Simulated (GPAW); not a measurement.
# Core-hole calculation of the Na K edge in NaHF2 (R-3m), part 2 of 3

What does one-electron theory with a core hole give for the Na K edge of NaHF2 (R-3m)?

GPAW 26.7.0; X-ray absorption from dipole matrix elements to empty bands, plane-wave PAW LDA.

So far. Step 2 (Ground state of the crystal): The mesh shows a gap of 6.60 eV, so the hole is first treated in a charged cell, without the excited electron. Step 3 (Spectrum without a core hole, Na atom 1): Main maxima below 24 eV (height): 7.7 eV (1.16), 12.7 eV (3.02) and 20.5 eV (1.06). A K edge sees empty p states on the absorber.

### 5. Spectrum with FCH, Na atom 1

The holes are 6.9 Å apart. In GPAW the data set carries the hole's charge, so charge=0 means a charged cell and charge=-1 a neutral one. The excited electron is left out and a uniform background balances the charge. After the field has converged, empty bands are computed with the density fixed and the dipole matrix elements are summed.

File xas.py:

```python
import numpy as np
from ase import Atoms
from ase.parallel import parprint, paropen
from gpaw import GPAW, PW, FermiDirac, Mixer, MixerDif, setup_paths
from gpaw.test import gen
setup_paths.insert(0, '.')
gen('Na', name='fch1s', xcname='LDA', corehole=(1, 0, 1), write_xml=True)
from gpaw.mpi import world
world.barrier()

atoms = Atoms('Na6F12H6',
    cell=[[3.474, 6.01714451, 0],
     [5.211, 1.00285742, 4.58333333],
     [5.211, -1.00285742, -4.58333333]],
    scaled_positions=[[0, 0, 0],
     [0, 0.33333333, 0.33333333],
     [0.5, 0, 0],
     [0, 0.66666667, 0.66666667],
     [0.5, 0.33333333, 0.33333333],
     [0.5, 0.66666667, 0.66666667],
     [0.7088, 0.97066667, 0.22346667],
     [0.7088, 0.304, 0.5568],
     [0.2088, 0.97066667, 0.22346667],
     [0.7088, 0.63733333, 0.89013333],
     [0.2088, 0.304, 0.5568],
     [0.2088, 0.63733333, 0.89013333],
     [0.7912, 0.696, 0.4432],
     [0.7912, 0.02933333, 0.77653333],
     [0.2912, 0.696, 0.4432],
     [0.7912, 0.36266667, 0.10986667],
     [0.2912, 0.02933333, 0.77653333],
     [0.2912, 0.36266667, 0.10986667],
     [0.75, 0.83333333, 0.33333333],
     [0.75, 0.16666667, 0.66666667],
     [0.25, 0.83333333, 0.33333333],
     [0.75, 0.5, 0],
     [0.25, 0.16666667, 0.66666667],
     [0.25, 0.5, 0]],
    pbc=True)
atoms.calc = calc = GPAW(legacy_gpaw=True, mode=PW(500), xc='LDA', setups={0: 'fch1s'},
    kpts={'size': (2, 2, 2), 'gamma': True}, occupations=FermiDirac(0.02),
    charge=0, mixer=Mixer(0.1, 5, 50), maxiter=150,
    convergence={'density': 0.0001}, txt='scf.txt')
energy = atoms.get_potential_energy() + calc.get_reference_energy()
ef = calc.get_fermi_level()
out = dict(energy=energy, fermi=ef, forces=atoms.get_forces().tolist())
parprint(f'all-electron energy {energy:.4f} eV, Fermi level {ef:.4f} eV')
ev = np.array([[calc.get_eigenvalues(k, s) for k in range(len(calc.get_ibz_k_points()))] for s in range(calc.get_number_of_spins())])
out['homo'], out['lumo'], out['counts'] = ev[ev < ef].max(), ev[ev > ef].min(), sorted(set((ev < ef).sum((0, 2)).tolist()))
out['filled'] = (ev[:, 0] < ef).sum(1).tolist()

from ase.units import Ha
from gpaw.xas import dipole_matrix_elements
nb = int(calc.get_number_of_electrons() / 2) + 173
top, nb = nb, nb + 8 + nb // 12
nscf = calc.fixed_density(kpts={'size': (3, 3, 2), 'gamma': True}, nbands=nb,
    convergence={'bands': top, 'eigenstates': 1e-5}, maxiter=60, txt='nscf.txt')
cell = atoms.cell.array
ops = [cell.T @ U.T @ np.linalg.inv(cell.T) for U in nscf.wfs.kd.symmetry.op_scc]
filled = [66]  # bands filled in the ground state, by spin
E = np.arange(-6, 34, 0.1)
fwhm = np.interp(E, [4, 25], [0.9, 3.5])
Y, X, zero, highest = 0, 0, 1e9, 1e9
for spin in range(nscf.get_number_of_spins()):
    wfs = nscf.wfs
    A = dipole_matrix_elements(wfs.setups[0])
    eps = np.zeros((wfs.kd.nibzkpts, nb))
    d = np.zeros((3, A.shape[1], wfs.kd.nibzkpts, nb), complex)
    for kpt in wfs.kpt_u:
        if kpt.s == spin and 0 in kpt.P_ani:
            eps[kpt.k] = kpt.eps_n * Ha
            d[:, :, kpt.k] = (kpt.weight * wfs.nspins / 2) ** 0.5 * np.inner(A, kpt.P_ani[0])
    world.sum(eps)
    world.sum(d)
    T = np.einsum('amkn,bmkn->abkn', d, d.conj()).real
    T = sum(np.einsum('ai,ijkn,bj->abkn', R, T, R) for R in ops) / len(ops)
    empty = np.ones_like(eps, bool) & (np.arange(nb) >= filled[spin])
    zero, highest = min(zero, eps[empty].min()), min(highest, eps[:, top - 1].min())
    lines = [(eps, T, empty)] if spin == 0 else lines + [(eps, T, empty)]
for eps, T, empty in lines:
    f = np.einsum('aakn->akn', T).reshape(3, -1)
    x = eps.ravel() - zero
    w = np.interp(x, E, fwhm) / 2.35482
    g = np.exp(-0.5 * ((E[:, None] - x) / w) ** 2) / (w * (2 * np.pi) ** 0.5)
    Y = Y + (f * empty.ravel()) @ g.T
    X = X + (f * ~empty.ravel()) @ g.T
out.update(E=E.round(2).tolist(), xas=Y.tolist(), xes=X.tolist(), zero=zero, valid=highest - zero, nk=len(eps), nb=nb)
for i in range(0, len(E), 10):
    parprint(f'{E[i]:7.2f}', *(f'{v:10.3e}' for v in Y[:, i]))
import json
with paropen('out.json', 'w') as f:
    json.dump(out, f)
```

Run with:

```sh
$ OMP_NUM_THREADS=1 mpirun -n 4 gpaw python xas.py
```

Numbers of over 12 decimals in the logs are rounded to 6 here.

Output:

```text
Input parameters:
  convergence: {density: 0.0001}
  kpts: {gamma: True,
         size: (2, 2, 2)}
  maxiter: 150
  mixer: {backend: pulay,
          beta: 0.1,
          method: separate,
          nmaxold: 5,
          weight: 50}
  mode: {ecut: 500.0,
         name: pw}
  occupations: {fixmagmom: False,
                name: fermi-dirac,
                width: 0.02}
  setups: {0: fch1s}

Initialize ...

[... PAW data sets ...]

Reference energy: -57768.822042  # eV

Spin-paired calculation

[... convergence settings ...]
Symmetries present (total): 2
  [... symmetry matrices ...]

8 k-points: 2 x 2 x 2 Monkhorst-Pack grid + [1/4,1/4,1/4]
8 k-points in the irreducible part of the Brillouin zone
       k-points in crystal coordinates                weights
   0:     0.00000000    0.00000000    0.00000000          1/8
   1:     0.00000000    0.00000000    0.50000000          1/8
   2:     0.00000000    0.50000000    0.00000000          1/8
   3:     0.00000000    0.50000000    0.50000000          1/8
   4:     0.50000000    0.00000000    0.00000000          1/8
   5:     0.50000000    0.00000000    0.50000000          1/8
   6:     0.50000000    0.50000000    0.00000000          1/8
   7:     0.50000000    0.50000000    0.50000000          1/8

Wave functions: Plane wave expansion
  Cutoff energy: 500.000 eV
  Number of coefficients (min, max): 7269, 7320
  Pulay-stress correction: 0.000000 eV/Ang^3 (de/decut=0.000000)
  Using FFTW library
  Wavefunction extrapolation:
    Improved wavefunction reuse through dual PAW basis

Occupation numbers: Fermi-Dirac:
  width: 0.0200  # eV

Eigensolver
   Davidson(niter=2)

Densities:
  Coarse grid: 36*40*40 grid
  Fine grid: 72*80*80 grid
  Total Charge: 1.000000

Density mixing:
  Method: separate
  Backend: pulay
  Linear mixing parameter: 0.1
  old densities: 5
  Width of damping distribution: 1.1
  Damping of long wavelength oscillations: 50

[... Hamiltonian set-up ...]
Number of atoms: 24
Number of atomic orbitals: 96
Number of bands in calculation: 84
Number of valence electrons: 132
Bands to converge: occupied

... initialized

Initializing position-dependent things.

Density initialized from atomic densities
Creating initial wave functions:
  84 bands from LCAO basis set

                                F
                       H        H
                       F F      F
                 H       H
                 F       F
             Na       Na      Na
                           F       F
       Na       Na      Na H
                    F        F
                    H      F

                    F

Atomic positions and initial magnetic moments

Positions:
   0 Na     0.000000    0.000000    0.000000    ( 0.0000,  0.0000,  0.0000)
   1 Na     3.474000    0.000000    0.000000    ( 0.0000,  0.0000,  0.0000)
   2 Na     1.737000    3.008572    0.000000    ( 0.0000,  0.0000,  0.0000)
   3 Na     6.948000    0.000000    0.000000    ( 0.0000,  0.0000,  0.0000)
   4 Na     5.211000    3.008572    0.000000    ( 0.0000,  0.0000,  0.0000)
   5 Na     8.685000    3.008572    0.000000    ( 0.0000,  0.0000,  0.0000)
   6 F      8.685000    5.014287    3.424667    ( 0.0000,  0.0000,  0.0000)
[...]
21 H      5.211000    5.014287    2.291667    ( 0.0000,  0.0000,  0.0000)
  22 H      5.211000    1.002857   -2.291667    ( 0.0000,  0.0000,  0.0000)
  23 H      3.474000    2.005715    2.291667    ( 0.0000,  0.0000,  0.0000)

Unit cell:
           periodic     x           y           z      points  spacing
  1. axis:    yes    3.474000    6.017145    0.000000    36     0.1633
  2. axis:    yes    5.211000    1.002857    4.583333    40     0.1522
  3. axis:    yes    5.211000   -1.002857   -4.583333    40     0.1698

  Lengths:   6.948000   7.011932   7.011932
  Angles:   83.997091  75.657330  60.301152

Effective grid spacing dv^(1/3) = 0.1709

iter:   1  -124.082161
iter:   2  -122.250721   -1.38  -1.22
iter:   3  -120.141473   -1.05  -1.31
iter:   4  -120.180830   -1.69  -1.51
iter:   5  -120.011096   -1.96  -1.86
iter:   6  -120.008640   -3.44  -2.62
iter:   7  -120.001927c  -3.85  -2.65
iter:   8  -120.003145c  -3.58  -3.05
iter:   9  -120.001284c  -3.91  -3.09
iter:  10  -120.001211c  -6.21  -3.65
iter:  11  -120.001216c  -5.24  -3.87
iter:  12  -120.001184c  -6.09  -3.94
iter:  13  -120.001183c  -6.18  -4.38c
iter:  14  -120.001183c  -7.02  -4.61c
iter:  15  -120.001181c  -6.88  -4.55c
iter:  16  -120.001181c  -7.73c -4.97c

Converged after 16 iterations.

Dipole moment: (0.000000, 0.000000, 0.000000) |e|*Ang

Energy contributions relative to reference atoms: (reference = -57768.822042)

Kinetic:        +96.672367
Potential:     -114.620004
External:        +0.000000
XC:            -104.464714
Entropy (-ST):   -0.000000
Local:           +2.411170
SIC:             +0.000000
--------------------------
Free energy:   -120.001181
Extrapolated:  -120.001181

Showing only first 2 kpts
 Kpt  Band  Eigenvalues  Occupancy
  0    64     -3.65994    2.00000
  0    65     -3.49510    2.00000
  0    66      2.36586    0.00000
  0    67      5.76010    0.00000

  1    64     -3.66183    2.00000
  1    65     -3.49430    2.00000
  1    66      3.05219    0.00000
[...]
Fermi level: -1.69548

Gap: 5.836 eV
Transition (v -> c):
  (s=0, k=3, n=65, [0.00, 0.50, 0.50]) -> (s=0, k=0, n=66, [0.00, 0.00, 0.00])
Direct/indirect transitions are different
Direct gap: 5.861 eV
Transition at: (s=0, k=0, n=65, [0.00, 0.00, 0.00])

Forces in eV/Ang:
  0 Na    0.00000    0.00000    0.00000
  1 Na    0.34841   -0.02657   -0.00840
  2 Na    0.00000    0.00000    0.00000
  3 Na   -0.34841    0.02657    0.00840
  4 Na    0.18664   -0.28230   -0.02527
  5 Na   -0.18664    0.28230    0.02527
  6 F    -0.02573    1.00109    1.42111
[...]
21 H     0.00275    0.00014    0.83900
 22 H    -0.00444    0.00972    1.02222
 23 H    -0.00275   -0.00014   -0.83900
Scalar-relativistic atomic LDA calculation for Na (Sodium, Z=11)
Core hole in 1s state (1s occupation: 1.0)
450 radial gridpoints.
|------------------------------------------------|
|------------------------------------------------|
[... the atom generator's iteration count ...]

Energy contributions:
-------------------------
Kinetic:     +121.598735
XC:           -10.904363
Potential:   -232.518379
-------------------------
Total:       -121.824006

state      eigenvalue         ekin         rmax
-----------------------------------------------
1s^1.0 :   -41.898740    58.420191        0.092
2s^2.0 :    -3.051968     8.014323        0.573
2p^6.0 :    -2.078988     7.713186        0.480
3s^1.0 :    -0.412699     0.870779        2.410
3p^0.0 :    -0.267113     0.628259        2.891
-----------------------------------------------
(units: Bohr and Hartree)

Generating PAW setup
Kinetic energy of the core from tauc = 74.568592
Cutoffs:
rc(s)=2.270
rc(p)=2.300
rc(d)=2.340
rc(vbar)=2.330
rc(comp)=2.230
rc(nct)=2.340

Kinetic energy of the core states: 74.448837
Charge: 1.0
Core electrons: 3.0
Valence electrons: 7.0
Pseudo-core charge: 0.075315
Shape function alpha=2.011
Pseudo-electron charge 1.446913
state    eigenvalue         norm
--------------------------------
3s(1) :    -0.412699     1.033249
*s    :     0.587301
2p(6) :    -2.078988     0.056391
3p(0) :    -0.267113     0.997619
*d    :     0.000000
--------------------------------

Diagonalizing with gridspacing h=0.050

state   all-electron     PAW
-------------------------------
3s:      -0.412699    -0.412767
2p:      -2.078988    -2.079210
*d:                   -0.106617
*f:                   -0.023408
-------------------------------
all-electron energy -57888.8232 eV, Fermi level -1.6955 eV
[...]
31.00  5.117e-06  4.760e-06  4.417e-06
  32.00  5.390e-06  4.938e-06  4.327e-06
  33.00  5.216e-06  5.002e-06  4.233e-06
```

It took 3.2 min on 4 MPI ranks of Arm Neoverse V2, shared host; peak memory 0.51 GiB.

The Na K spectrum, Na atom 1, full core hole (charged cell) (energy from the lowest empty level; intensity scaled to a mean of 1 over the first 20 eV; polarised curves are means over the symmetry-equivalent atoms):

| E (eV) | isotropic | ε ⊥ c | ε ∥ c |
| --- | --- | --- | --- |
| -2.00 | 0.00 | 0.00 | 0.00 |
| -1.25 | 0.00 | 0.00 | 0.00 |
| -0.50 | 0.00 | 0.00 | 0.00 |
| 0.25 | 0.01 | 0.01 | 0.01 |
| 1.00 | 0.02 | 0.01 | 0.03 |
| 1.75 | 0.25 | 0.11 | 0.53 |
| 2.50 | 0.87 | 0.62 | 1.37 |
| 3.25 | 1.20 | 0.92 | 1.76 |
| 4.00 | 2.29 | 2.46 | 1.94 |
| 4.75 | 1.19 | 1.20 | 1.15 |
| 5.50 | 2.03 | 1.97 | 2.16 |
| 6.25 | 1.80 | 1.88 | 1.64 |
| 7.00 | 1.51 | 1.61 | 1.30 |
| 7.75 | 1.34 | 1.36 | 1.29 |
| 8.50 | 1.17 | 1.14 | 1.23 |
| 9.25 | 1.23 | 1.25 | 1.18 |
| 10.00 | 1.64 | 1.84 | 1.26 |
| 10.75 | 1.87 | 2.21 | 1.20 |
| 11.50 | 1.74 | 2.02 | 1.17 |
| 12.25 | 1.37 | 1.41 | 1.28 |
| 13.00 | 0.86 | 0.74 | 1.10 |
| 13.75 | 0.49 | 0.38 | 0.72 |
| 14.50 | 0.36 | 0.29 | 0.51 |
| 15.25 | 0.35 | 0.31 | 0.43 |
| 16.00 | 0.38 | 0.36 | 0.40 |
| 16.75 | 0.43 | 0.43 | 0.43 |
| 17.50 | 0.50 | 0.51 | 0.48 |
| 18.25 | 0.57 | 0.59 | 0.52 |
| 19.00 | 0.62 | 0.65 | 0.55 |
| 19.75 | 0.64 | 0.66 | 0.58 |
| 20.50 | 0.62 | 0.61 | 0.63 |
| 21.25 | 0.57 | 0.53 | 0.64 |
| 22.00 | 0.51 | 0.46 | 0.60 |
| 22.75 | 0.45 | 0.40 | 0.55 |
| 23.50 | 0.40 | 0.35 | 0.51 |
| 24.25 | 0.36 | 0.29 | 0.50 |
| 25.00 | 0.33 | 0.25 | 0.49 |
| 25.75 | 0.31 | 0.22 | 0.47 |
| 26.50 | 0.30 | 0.22 | 0.46 |
| 27.25 | 0.30 | 0.23 | 0.45 |
| 28.00 | 0.32 | 0.25 | 0.45 |
| 28.75 | 0.34 | 0.29 | 0.43 |
| 29.50 | 0.36 | 0.34 | 0.41 |
| 30.25 | 0.38 | 0.38 | 0.39 |
| 31.00 | 0.40 | 0.41 | 0.37 |
| 31.75 | 0.41 | 0.43 | 0.36 |

Main maxima below 24 eV (height): 3.9 eV (2.31), 5.7 eV (2.12), 10.8 eV (1.87) and 19.8 eV (0.64). 

The hole costs E(hole) − E(ground) = 1074.38 eV, and the lowest empty level of the hole cell on the spectrum's mesh lies at 2.37 eV, which puts the zero at 1076.74 eV. One term is added: -11.92 eV, since the hole is spin-paired here and a spin-polarised one costs that much less in the free atom (computed apart). The photon energy is then 1064.82 eV. The tabulated edge of the element is 1070.8 eV. The functional and the charged cell's background leave an error in such absolute values: in the free atom LDA prices this hole 5.9 eV below PBE (computed apart), and PBE is itself good to a few eV.

### 6. Excitation energy, Na atom 1

With the excited electron kept in the cell the system stays neutral, and the energy difference is an excitation energy by itself. In a small cell that electron takes up a good share of the lowest empty band, or all of one, which shifts the value from the true onset.

Changed against the first core-hole run: core hole to XCH, with the smearing that suits a partly filled band.

File scf.py:

```python
import numpy as np
from ase import Atoms
from ase.parallel import parprint, paropen
from gpaw import GPAW, PW, FermiDirac, Mixer, MixerDif, setup_paths
from gpaw.test import gen
setup_paths.insert(0, '.')
gen('Na', name='fch1s', xcname='LDA', corehole=(1, 0, 1), write_xml=True)
from gpaw.mpi import world
world.barrier()

atoms = Atoms('Na6F12H6',
    cell=[[3.474, 6.01714451, 0],
     [5.211, 1.00285742, 4.58333333],
     [5.211, -1.00285742, -4.58333333]],
    scaled_positions=[[0, 0, 0],
     [0, 0.33333333, 0.33333333],
     [0.5, 0, 0],
     [0, 0.66666667, 0.66666667],
     [0.5, 0.33333333, 0.33333333],
     [0.5, 0.66666667, 0.66666667],
     [0.7088, 0.97066667, 0.22346667],
     [0.7088, 0.304, 0.5568],
     [0.2088, 0.97066667, 0.22346667],
     [0.7088, 0.63733333, 0.89013333],
     [0.2088, 0.304, 0.5568],
     [0.2088, 0.63733333, 0.89013333],
     [0.7912, 0.696, 0.4432],
     [0.7912, 0.02933333, 0.77653333],
     [0.2912, 0.696, 0.4432],
     [0.7912, 0.36266667, 0.10986667],
     [0.2912, 0.02933333, 0.77653333],
     [0.2912, 0.36266667, 0.10986667],
     [0.75, 0.83333333, 0.33333333],
     [0.75, 0.16666667, 0.66666667],
     [0.25, 0.83333333, 0.33333333],
     [0.75, 0.5, 0],
     [0.25, 0.16666667, 0.66666667],
     [0.25, 0.5, 0]],
    pbc=True)
atoms.calc = calc = GPAW(legacy_gpaw=True, mode=PW(500), xc='LDA', setups={0: 'fch1s'},
    kpts={'size': (2, 2, 2), 'gamma': True}, occupations=FermiDirac(0.04),
    charge=-1, mixer=Mixer(0.1, 5, 50), maxiter=150,
    convergence={'density': 0.0001}, txt='scf.txt')
energy = atoms.get_potential_energy() + calc.get_reference_energy()
ef = calc.get_fermi_level()
out = dict(energy=energy, fermi=ef, forces=atoms.get_forces().tolist())
parprint(f'all-electron energy {energy:.4f} eV, Fermi level {ef:.4f} eV')
ev = np.array([[calc.get_eigenvalues(k, s) for k in range(len(calc.get_ibz_k_points()))] for s in range(calc.get_number_of_spins())])
out['homo'], out['lumo'], out['counts'] = ev[ev < ef].max(), ev[ev > ef].min(), sorted(set((ev < ef).sum((0, 2)).tolist()))
out['filled'] = (ev[:, 0] < ef).sum(1).tolist()
import json
with paropen('out.json', 'w') as f:
    json.dump(out, f)
```

Run with:

```sh
$ OMP_NUM_THREADS=1 mpirun -n 4 gpaw python scf.py
```

Output:

```text
Input parameters:
  charge: -1
  convergence: {density: 0.0001}
  kpts: {gamma: True,
         size: (2, 2, 2)}
  maxiter: 150
  mixer: {backend: pulay,
          beta: 0.1,
          method: separate,
          nmaxold: 5,
          weight: 50}
  mode: {ecut: 500.0,
         name: pw}
  occupations: {fixmagmom: False,
                name: fermi-dirac,
                width: 0.04}
  setups: {0: fch1s}

Initialize ...

[...]
3s(1) :    -0.412699     1.033249
*s    :     0.587301
2p(6) :    -2.078988     0.056391
3p(0) :    -0.267113     0.997619
*d    :     0.000000
--------------------------------

Diagonalizing with gridspacing h=0.050

state   all-electron     PAW
-------------------------------
3s:      -0.412699    -0.412767
2p:      -2.078988    -2.079210
*d:                   -0.106617
*f:                   -0.023408
-------------------------------
all-electron energy -57885.7648 eV, Fermi level 3.4876 eV
[key lines of the parts left out:]
Converged after 16 iterations.
Dipole moment: (0.000000, 0.000000, 0.000000) |e|*Ang
Free energy:   -116.951555
Fermi level: 3.48762
```

Elapsed: 39 s, on 4 MPI ranks; peak memory 0.38 GiB; 2.6 min of CPU time.

The total-energy difference is 1077.44 eV. With the free-atom term of -11.92 eV for this edge, the photon energy is 1065.52 eV.

(Continued in part 3 of 3.)

[Banner, clock and machine lines of the logs are left out without a mark of their own.]

[Logs are printed without paths, hosts, clocks, repeated set-up lines and the standing remarks that a program may print on its own settings, such as how far it seeks lower states.]

[Hosts, paths, dates, database ids (printed as entryN), source tags and the programs' standing remarks are cut or masked in the printed files.]

[Lists of maxima count a maximum above −3 eV only where it reaches 4 % of the highest in the window and stands out from its surroundings by 2 % of it (1.5 % where it reaches 55 %); shoulders and weaker maxima are passed over, and of the rest the first, up to two pre-edge ones and the few strongest are named.]
